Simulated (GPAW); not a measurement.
Records of electronic-structure calculations.

```cif
data_al6h
_symmetry_space_group_name_H-M 'P 1'
_symmetry_Int_Tables_number 1
_cell_length_a 9.0000
_cell_length_b 9.0000
_cell_length_c 30.0638
_cell_angle_alpha 90.000
_cell_angle_beta 90.000
_cell_angle_gamma 90.000
_cell_volume 2435.17
loop_
_atom_site_label
_atom_site_type_symbol
_atom_site_fract_x
_atom_site_fract_y
_atom_site_fract_z
_atom_site_occupancy
Al1 Al 0.50000 0.50000 0.03992 1
Al2 Al 0.50000 0.50000 0.11975 1
Al3 Al 0.50000 0.50000 0.19958 1
Al4 Al 0.50000 0.50000 0.27941 1
Al5 Al 0.50000 0.50000 0.35924 1
Al6 Al 0.50000 0.50000 0.43907 1
H7 H 0.50000 0.50000 0.48586 1
H8 H 0.50000 0.50000 0.51414 1
Al9 Al 0.50000 0.50000 0.56093 1
Al10 Al 0.50000 0.50000 0.64076 1
Al11 Al 0.50000 0.50000 0.72059 1
Al12 Al 0.50000 0.50000 0.80042 1
Al13 Al 0.50000 0.50000 0.88025 1
Al14 Al 0.50000 0.50000 0.96008 1
_calc_subject 'H2 in line between two Al chains: converging a transmission'
_calc_method 'GPAW LCAO, PAW setups; Landauer transmission from Green's functions with principal layers (ASE), zero bias (and 1 further level or step)'
_calc_program 'GPAW 26.7.0'
_calc_settings_of_one_run 'DZP basis, LDA, grid spacing 0.2 Å, smearing width 0.1 eV, energies (-3, 3, 0.075) eV, broadening 0.0001 eV, 1×1×3 SCF mesh, 12 k-points along the leads, period 9.6 Å, temperature 500 K, bias (0.1, 0.2, 0.5, 1, 1.5, 2) V'
_calc_cost '18 runs, 16 min in all on 2 threads of Intel Xeon 6975P-C (Granite Rapids), shared host (the runs of this entry)'
_calc_notes 'The geometry was built from estimated bond lengths and not relaxed, so the numbers describe this model structure. The currents use the zero-bias T(E) throughout, which holds only while the bias is small against the distance to the nearest feature.'
_calc_conductance_at_the_base_settings '1.42 G₀'
_calc_range_over_the_grid_spacing_0p14_to_0p3_a '1.42 to 1.42 G₀'
_calc_range_over_the_width_of_the_vacuum_box_5_to_13_a '1.40 to 1.58 G₀'
_calc_range_over_the_k_points_along_the_lead_2_to_30 '1.42 to 1.42 G₀'
_calc_range_over_the_periods_in_a_principal_layer_2_to_5 '1.42 to 1.42 G₀'
```

[Logs are printed without paths, hosts, clocks, repeated set-up lines and the standing remarks that a program may print on its own settings, such as how far it seeks lower states.]

[Hosts, paths, dates, database ids (printed as entryN), source tags and the programs' standing remarks are cut or masked in the printed files.]
